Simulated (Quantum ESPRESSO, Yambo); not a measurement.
An input for Yambo 5.3.0 (WS2 (2H monolayer)):

```
HF_and_locXC
gw0
dyson
ppa
em1d
rim_cut
rim_w
RandQpts= 3000000
RandGvec= 100 RL
CUTGeo= "slab z"
RandGvecW= 9 RL
EXXRLvcs= 62 Ry
VXCRLvcs= 248 Ry
Chimod= "HARTREE"
% BndsRnXp
 1 | 65 |
%
NGsBlkXp= 7 Ry
% LongDrXp
 1 | 1 | 0 |
%
% GbndRnge
 1 | 65 |
%
DysSolver= "n"
ExtendOut
PPAPntXp= 27.21138 eV
% QPkrange
 1 | 7 | 7 | 18 |
%
```

```sh
OMP_NUM_THREADS=2 mpirun -n 4 yambo -F gw2.in -J gw2,gw1_W -C gw2 > gw2.log
```

The stored states that it reads are on a 6×6×1 mesh. The cell holds 3 atoms: 1 W and 2 S. Its edges and angles: a = 3.187 Å, b = 3.187 Å, c = 16.000 Å, α = 90.0°, β = 90.0°, γ = 120.0°. It derives from  ([{'formula': 'WS2', 'spacegroup': 194, 'source': 'prototype of the bulk crystal'}]). Vacuum lies along c.

Q: How long will it take on 4 MPI ranks of Arm Neoverse V2, shared host, and how much memory?

It took 1.9 min; on shared hardware allow 57 s to 3.8 min. Peak host memory was 2.0 GiB.

The screening grows as filled bands × empty bands × pairs of k points, times the square of the screening basis for the matrix.

[Paths, hosts, dates, memory and timing lines, banners, echoed tables and standing remarks are left out of the program output.]

[Logs are printed without paths, hosts, clocks, repeated set-up lines and the standing remarks that a program may print on its own settings, such as how far it seeks lower states.]

[Runs of the session that timed out or met a known fault of the program may be left out.]

[Hosts, paths, dates, database ids (printed as entryN), source tags and the programs' standing remarks are cut or masked in the printed files.]

[This study's Quantum ESPRESSO runs used version 7.5.]
